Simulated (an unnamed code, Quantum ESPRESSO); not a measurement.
# Ballistic transmission: vacuum gap of 4.0 Å between two Pb(111) faces, part 2 of 4

How well does the junction conduct in the ballistic limit? It is: vacuum gap of 4.0 Å between two Pb(111) faces.

Quantum ESPRESSO 7.5; plane-wave DFT, PBE, GBRV ultrasoft pseudopotentials; cross-check by the unnamed code with PAW datasets.

So far. Step 2 (SCF with pw.x): The run needed 8 iterations to bring the estimated error under 1e-07 Ry; the largest force on any atom, held or free, is 0.14 eV/Å.

**3. Transmission with pwcond.x**

Level of this step: transmission by pwcond, lead and junction from one cell; plane-wave DFT, PBE, GBRV ultrasoft pseudopotentials (Quantum ESPRESSO).

prefixt takes both regions from one run: the lead from 0 to bdl, the scattering region from bdl to bds (units of alat). ikind = 1 puts the same lead on both sides. The program's T_tot counts both spins in a run without spin; the tables below give T per spin.

The input, cond.in:

```
&inputcond
  outdir = './out'
  prefixt = 'scf'
  tran_file = 'cond.dat'
  bdl = 2.4494897422
  bds = 10.1060855002
  ikind = 1
  ewind = 4.0
  epsproj = 1e-05
  nz1 = 7
  energy0 = 0.4
  denergy = -0.4
/
19
  0.00000000 0.00000000 0.00694444
  0.00000000 0.08333333 0.04166667
  0.00000000 0.16666667 0.04166667
  0.00000000 0.25000000 0.04166667
  0.00000000 0.33333333 0.04166667
  0.00000000 0.41666667 0.04166667
  0.00000000 0.50000000 0.02083333
  0.08333333 0.16666667 0.04166667
  0.08333333 0.25000000 0.08333333
  0.08333333 0.33333333 0.08333333
  0.08333333 0.41666667 0.08333333
  0.08333333 0.50000000 0.08333333
  0.16666667 0.33333333 0.04166667
  0.16666667 0.41666667 0.08333333
  0.16666667 0.50000000 0.08333333
  0.16666667 0.58333333 0.04166667
  0.25000000 0.50000000 0.04166667
  0.25000000 0.58333333 0.08333333
  0.33333333 0.66666667 0.01388889
3
```

Started as:

```
> OMP_NUM_THREADS=1 mpirun -n 4 pwcond.x -in cond.in > cond.out
```

Output:

```text
[banner, memory and clock lines left out]
Program PWCOND v.7.5 starts

          URL

     ./out/scf.save/

     IMPORTANT: XC functional enforced from input :
     Exchange-correlation= PBE
                           (   1   4   3   4   0   0   0)
     Any further DFT definition will be discarded
     Please, verify this is what you really want

     Check: negative core charge=   -0.000009

     negative rho (up, down):  1.946E-01 0.000E+00
     Reading collected, re-writing distributed wavefunctions

===== INPUT FILE containing all the regions =====

     GEOMETRY:

     lattice parameter (alat)  =       6.7213  a.u.
     the volume                =    2657.4748 (a.u.)^3
     the cross section         =      39.1232 (a.u.)^2
     l of the unit cell        =      10.1061 (alat)
     number of atoms/cell      =           12
     number of atomic types    =            1

     crystal axes: (cart. coord. in units of alat)
               a(1) = (  1.0000  0.0000  0.0000 )
               a(2) = (  0.5000  0.8660  0.0000 )
               a(3) = (  0.0000  0.0000 10.1061 )

   Cartesian axes

     site n.     atom                  positions (alat units)
          1        Pb     tau(  1)=(  0.0000  0.0000 10.1061  )
          2        Pb     tau(  2)=(  0.5000  0.2887  0.8165  )
          3        Pb     tau(  3)=(  1.0000  0.5774  1.6330  )
          4        Pb     tau(  4)=(  0.0000  0.0000  2.4495  )
          5        Pb     tau(  5)=(  0.5000  0.2887  3.2660  )
          6        Pb     tau(  6)=(  1.0000  0.5774  4.0825  )
          7        Pb     tau(  7)=(  0.0000  0.0000  5.2071  )
          8        Pb     tau(  8)=(  0.5000  0.2887  6.0236  )
          9        Pb     tau(  9)=(  1.0000  0.5774  6.8401  )
         10        Pb     tau( 10)=(  0.0000  0.0000  7.6566  )
         11        Pb     tau( 11)=(  0.5000  0.2887  8.4731  )
         12        Pb     tau( 12)=(  1.0000  0.5774  9.2896  )

     nr1s                      =           27
     nr2s                      =           27
     nr3s                      =          288
     nr1sx                     =           27
     nr2sx                     =           27
     nr3sx                     =          288
     nr1                       =           32
     nr2                       =           32
     nr3                       =          320
     nr1x                      =           32
     nr2x                      =           32
     nr3x                      =          320

 _______________________________
  Radii of nonlocal spheres:

     type       ibeta     ang. mom.          radius (alat units)
       Pb         1         0                    0.3458
       Pb         2         0                    0.3458
       Pb         3         1                    0.3458
       Pb         4         1                    0.3458
       Pb         5         2                    0.3458
       Pb         6         2                    0.3458
----- General information -----

--- T calc. with identical leads (ikind=1) ---

     nrx                       =           27
     nry                       =           27
     nz1                       =            7

     energy0               =         4.0E-01
     denergy               =        -4.0E-01
     nenergy               =          3
     ecut2d                =         4.0E+01
     ewind                 =         4.0E+00
     epsproj               =         1.0E-05

     number of k_|| points=   19
                       cryst. coord.
        k(    1) = (   0.0000000   0.0000000), wk =   0.0069444
        k(    2) = (   0.0000000   0.0833333), wk =   0.0416667
        k(    3) = (   0.0000000   0.1666667), wk =   0.0416667
        k(    4) = (   0.0000000   0.2500000), wk =   0.0416667
        k(    5) = (   0.0000000   0.3333333), wk =   0.0416667
        k(    6) = (   0.0000000   0.4166667), wk =   0.0416667
        k(    7) = (   0.0000000   0.5000000), wk =   0.0208333
        k(    8) = (   0.0833333   0.1666667), wk =   0.0416667
        k(    9) = (   0.0833333   0.2500000), wk =   0.0833333
        k(   10) = (   0.0833333   0.3333333), wk =   0.0833333
        k(   11) = (   0.0833333   0.4166667), wk =   0.0833333
        k(   12) = (   0.0833333   0.5000000), wk =   0.0833333
        k(   13) = (   0.1666667   0.3333333), wk =   0.0416667
        k(   14) = (   0.1666667   0.4166667), wk =   0.0833333
        k(   15) = (   0.1666667   0.5000000), wk =   0.0833333
        k(   16) = (   0.1666667   0.5833333), wk =   0.0416667
        k(   17) = (   0.2500000   0.5000000), wk =   0.0416667
        k(   18) = (   0.2500000   0.5833333), wk =   0.0833333
        k(   19) = (   0.3333333   0.6666667), wk =   0.0138889
----- Information about left/right lead -----

     nocros                   =           18
     noins                    =           36
     norb                     =           72
     norbf                    =          180
     nrz                      =           70

      iorb      type   ibeta   ang. mom.   m       position (alat)
        1        1       1        0        1   taunew(   1)=(  0.0000  0.0000  0.0000)
        2        1       2        0        1   taunew(   2)=(  0.0000  0.0000  0.0000)
        3        1       3        1        1   taunew(   3)=(  0.0000  0.0000  0.0000)
        4        1       3        1        2   taunew(   4)=(  0.0000  0.0000  0.0000)
        5        1       3        1        3   taunew(   5)=(  0.0000  0.0000  0.0000)
        6        1       4        1        1   taunew(   6)=(  0.0000  0.0000  0.0000)
        7        1       4        1        2   taunew(   7)=(  0.0000  0.0000  0.0000)
        8        1       4        1        3   taunew(   8)=(  0.0000  0.0000  0.0000)
        9        1       5        2        1   taunew(   9)=(  0.0000  0.0000  0.0000)
       10        1       5        2        2   taunew(  10)=(  0.0000  0.0000  0.0000)
       11        1       5        2        3   taunew(  11)=(  0.0000  0.0000  0.0000)
       12        1       5        2        4   taunew(  12)=(  0.0000  0.0000  0.0000)
       13        1       5        2        5   taunew(  13)=(  0.0000  0.0000  0.0000)
       14        1       6        2        1   taunew(  14)=(  0.0000  0.0000  0.0000)
       15        1       6        2        2   taunew(  15)=(  0.0000  0.0000  0.0000)
       16        1       6        2        3   taunew(  16)=(  0.0000  0.0000  0.0000)
       17        1       6        2        4   taunew(  17)=(  0.0000  0.0000  0.0000)
       18        1       6        2        5   taunew(  18)=(  0.0000  0.0000  0.0000)
       19        1       1        0        1   taunew(  19)=(  0.5000  0.2887  0.8165)
[...]
134        1       4        1        3   taunew( 134)=(  0.5000  0.2887  6.0236)
      135        1       5        2        1   taunew( 135)=(  0.5000  0.2887  6.0236)
      136        1       5        2        2   taunew( 136)=(  0.5000  0.2887  6.0236)
      137        1       5        2        3   taunew( 137)=(  0.5000  0.2887  6.0236)
      138        1       5        2        4   taunew( 138)=(  0.5000  0.2887  6.0236)
      139        1       5        2        5   taunew( 139)=(  0.5000  0.2887  6.0236)
      140        1       6        2        1   taunew( 140)=(  0.5000  0.2887  6.0236)
      141        1       6        2        2   taunew( 141)=(  0.5000  0.2887  6.0236)
      142        1       6        2        3   taunew( 142)=(  0.5000  0.2887  6.0236)
      143        1       6        2        4   taunew( 143)=(  0.5000  0.2887  6.0236)
      144        1       6        2        5   taunew( 144)=(  0.5000  0.2887  6.0236)
      145        1       1        0        1   taunew( 145)=(  1.0000  0.5774  6.8401)
      146        1       2        0        1   taunew( 146)=(  1.0000  0.5774  6.8401)
      147        1       3        1        1   taunew( 147)=(  1.0000  0.5774  6.8401)
      148        1       3        1        2   taunew( 148)=(  1.0000  0.5774  6.8401)
      149        1       3        1        3   taunew( 149)=(  1.0000  0.5774  6.8401)
      150        1       4        1        1   taunew( 150)=(  1.0000  0.5774  6.8401)
      151        1       4        1        2   taunew( 151)=(  1.0000  0.5774  6.8401)
      152        1       4        1        3   taunew( 152)=(  1.0000  0.5774  6.8401)
      153        1       5        2        1   taunew( 153)=(  1.0000  0.5774  6.8401)
      154        1       5        2        2   taunew( 154)=(  1.0000  0.5774  6.8401)
      155        1       5        2        3   taunew( 155)=(  1.0000  0.5774  6.8401)
      156        1       5        2        4   taunew( 156)=(  1.0000  0.5774  6.8401)
      157        1       5        2        5   taunew( 157)=(  1.0000  0.5774  6.8401)
      158        1       6        2        1   taunew( 158)=(  1.0000  0.5774  6.8401)
      159        1       6        2        2   taunew( 159)=(  1.0000  0.5774  6.8401)
      160        1       6        2        3   taunew( 160)=(  1.0000  0.5774  6.8401)
      161        1       6        2        4   taunew( 161)=(  1.0000  0.5774  6.8401)
      162        1       6        2        5   taunew( 162)=(  1.0000  0.5774  6.8401)
      163        1       1        0        1   taunew( 163)=(  0.0000  0.0000  7.6566)
      164        1       2        0        1   taunew( 164)=(  0.0000  0.0000  7.6566)
      165        1       3        1        1   taunew( 165)=(  0.0000  0.0000  7.6566)
      166        1       3        1        2   taunew( 166)=(  0.0000  0.0000  7.6566)
      167        1       3        1        3   taunew( 167)=(  0.0000  0.0000  7.6566)
      168        1       4        1        1   taunew( 168)=(  0.0000  0.0000  7.6566)
      169        1       4        1        2   taunew( 169)=(  0.0000  0.0000  7.6566)
      170        1       4        1        3   taunew( 170)=(  0.0000  0.0000  7.6566)
      171        1       5        2        1   taunew( 171)=(  0.0000  0.0000  7.6566)
      172        1       5        2        2   taunew( 172)=(  0.0000  0.0000  7.6566)
      173        1       5        2        3   taunew( 173)=(  0.0000  0.0000  7.6566)
      174        1       5        2        4   taunew( 174)=(  0.0000  0.0000  7.6566)
      175        1       5        2        5   taunew( 175)=(  0.0000  0.0000  7.6566)
      176        1       6        2        1   taunew( 176)=(  0.0000  0.0000  7.6566)
      177        1       6        2        2   taunew( 177)=(  0.0000  0.0000  7.6566)
      178        1       6        2        3   taunew( 178)=(  0.0000  0.0000  7.6566)
      179        1       6        2        4   taunew( 179)=(  0.0000  0.0000  7.6566)
      180        1       6        2        5   taunew( 180)=(  0.0000  0.0000  7.6566)
 ngper, shell number =          121          15
 ngper, n2d =          121         109
---  E-Ef =    0.4000000  k =    0.0000000   0.0000000
---  ie =          1  ik =          1
 Nchannels of the left tip =            1
 Right moving states:
   k1(2pi/a)   k2(2pi/a)   E-Ef (eV)
   0.2288421  -0.0000025   0.4000000
 Left moving states:
   k1(2pi/a)   k2(2pi/a)   E-Ef (eV)
  -0.2288421  -0.0000025   0.4000000

 to transmit
 Band j to band i transmissions and reflections:
    j         i     |T_ij|^2    |R_ij|^2

    1 -->     1     0.78242     0.21758
   Total T_j, R_j =    0.78242  0.21758

E-Ef(ev), T(x2 spins) =    0.4000000   1.5648335
---  E-Ef =    0.0000000  k =    0.0000000   0.0000000
---  ie =          2  ik =          1
 Nchannels of the left tip =            1
 Right moving states:
   k1(2pi/a)   k2(2pi/a)   E-Ef (eV)
   0.1849591  -0.0000025   0.0000000
 Left moving states:
   k1(2pi/a)   k2(2pi/a)   E-Ef (eV)
  -0.1849591  -0.0000025   0.0000000

 to transmit
 Band j to band i transmissions and reflections:
    j         i     |T_ij|^2    |R_ij|^2

    1 -->     1     0.77608     0.22392
   Total T_j, R_j =    0.77608  0.22392

E-Ef(ev), T(x2 spins) =    0.0000000   1.5521639
---  E-Ef =   -0.4000000  k =    0.0000000   0.0000000
---  ie =          3  ik =          1
 Nchannels of the left tip =            1
 Right moving states:
   k1(2pi/a)   k2(2pi/a)   E-Ef (eV)
   0.1400434  -0.0000025  -0.4000000
 Left moving states:
   k1(2pi/a)   k2(2pi/a)   E-Ef (eV)
  -0.1400434  -0.0000025  -0.4000000

 to transmit
 Band j to band i transmissions and reflections:
    j         i     |T_ij|^2    |R_ij|^2

    1 -->     1     0.76649     0.23351
   Total T_j, R_j =    0.76649  0.23351

E-Ef(ev), T(x2 spins) =   -0.4000000   1.5329738
 ngper, shell number =          121          66
 ngper, n2d =          121         108
[... further energies and points left out ...]
---  E-Ef =    0.4000000  k =    0.3333333   0.6666667
---  ie =          1  ik =         19
 Nchannels of the left tip =            0
 Right moving states:
   k1(2pi/a)   k2(2pi/a)   E-Ef (eV)
 Left moving states:
   k1(2pi/a)   k2(2pi/a)   E-Ef (eV)

 to transmit
          E-Ef(ev), T =    0.4000000   0.0000000
---  E-Ef =    0.0000000  k =    0.3333333   0.6666667
---  ie =          2  ik =         19
 Nchannels of the left tip =            0
 Right moving states:
   k1(2pi/a)   k2(2pi/a)   E-Ef (eV)
 Left moving states:
   k1(2pi/a)   k2(2pi/a)   E-Ef (eV)

 to transmit
          E-Ef(ev), T =    0.0000000   0.0000000
---  E-Ef =   -0.4000000  k =    0.3333333   0.6666667
---  ie =          3  ik =         19
 Nchannels of the left tip =            3
 Right moving states:
   k1(2pi/a)   k2(2pi/a)   E-Ef (eV)
   0.3361694  -0.0000038  -0.4000000
   0.3395101  -0.0000032  -0.4000000
   0.3420952  -0.0000037  -0.4000000
 Left moving states:
   k1(2pi/a)   k2(2pi/a)   E-Ef (eV)
  -0.3361694  -0.0000038  -0.4000000
  -0.3395101  -0.0000032  -0.4000000
  -0.3420952  -0.0000037  -0.4000000

 to transmit
 Band j to band i transmissions and reflections:
    j         i     |T_ij|^2    |R_ij|^2

    1 -->     1     0.33078     0.66922
    1 -->     2     0.00000     0.00000
    1 -->     3     0.00000     0.00000
   Total T_j, R_j =    0.33078  0.66922

    2 -->     1     0.00000     0.00000
    2 -->     2     0.31661     0.68339
    2 -->     3     0.00000     0.00000
   Total T_j, R_j =    0.31661  0.68339

    3 -->     1     0.00000     0.00000
    3 -->     2     0.00000     0.00000
    3 -->     3     0.22955     0.77045
   Total T_j, R_j =    0.22955  0.77045

E-Ef(ev), T(x2 spins) =   -0.4000000   1.7538921
   T_tot     0.40000      0.13658E+01
   T_tot     0.00000      0.13191E+01
   T_tot    -0.40000      0.11931E+01

Note: The following floating-point exceptions are signalling: IEEE_UNDERFLOW_FLAG
Note: The following floating-point exceptions are signalling: IEEE_UNDERFLOW_FLAG
Note: The following floating-point exceptions are signalling: IEEE_UNDERFLOW_FLAG
Note: The following floating-point exceptions are signalling: IEEE_UNDERFLOW_FLAG
```

Numbers from this step:

```
lead channels at the Fermi level, one spin : 1.340
transmission at the Fermi level, one spin  : 0.6595
conductance                                : 0.6595 G₀
```

Per spin; mean over the k mesh across the current. Open channels, zone mean against energy, zero at the Fermi level:

```tsv
energy (eV)	open channels, zone mean
-0.400	1.17
0.000	1.34
0.400	1.30
```

Per spin; mean over the k mesh across the current. Table of transmission, zone mean by energy, zero at the Fermi level:

```tsv
energy (eV)	transmission, zone mean
-0.400	0.597
0.000	0.660
0.400	0.683
```

At 0.000 eV; k in fractions of b1, b2. Transmission by k point:

```tsv
k1	k2	weight	t	channels
0	0	0.006944	0.7761	1
0	0.08333	0.04167	0.7793	1
0	0.1667	0.04167	0.7955	1
0	0.25	0.04167	0.6328	2
0	0.3333	0.04167	0.9637	2
0	0.4167	0.04167	0.7163	1
0	0.5	0.02083	0	0
0.08333	0.1667	0.04167	0.788	1
0.08333	0.25	0.08333	0.836	1
0.08333	0.3333	0.08333	0.8618	2
0.08333	0.4167	0.08333	0.7633	1
0.08333	0.5	0.08333	0.5173	1
0.1667	0.3333	0.04167	0.6068	2
0.1667	0.4167	0.08333	0.6798	1
0.1667	0.5	0.08333	0.5014	1
0.1667	0.5833	0.04167	0.7193	3
0.25	0.5	0.04167	0.32	1
0.25	0.5833	0.08333	0.5294	2
0.3333	0.6667	0.01389	0	0
```

At no point does T exceed the number of channels.

(Part 2 of 4 ends here.)

[Logs are printed without paths, hosts, clocks, repeated set-up lines and the standing remarks that a program may print on its own settings, such as how far it seeks lower states.]

[Hosts, paths, dates, database ids (printed as entryN), source tags and the programs' standing remarks are cut or masked in the printed files.]

[Maps of the electrostatic potential energy from the unnamed code leave out the sawtooth potential of an applied field or a dipole correction, so their vacuum need not be flat; planar profiles and work functions include it.]
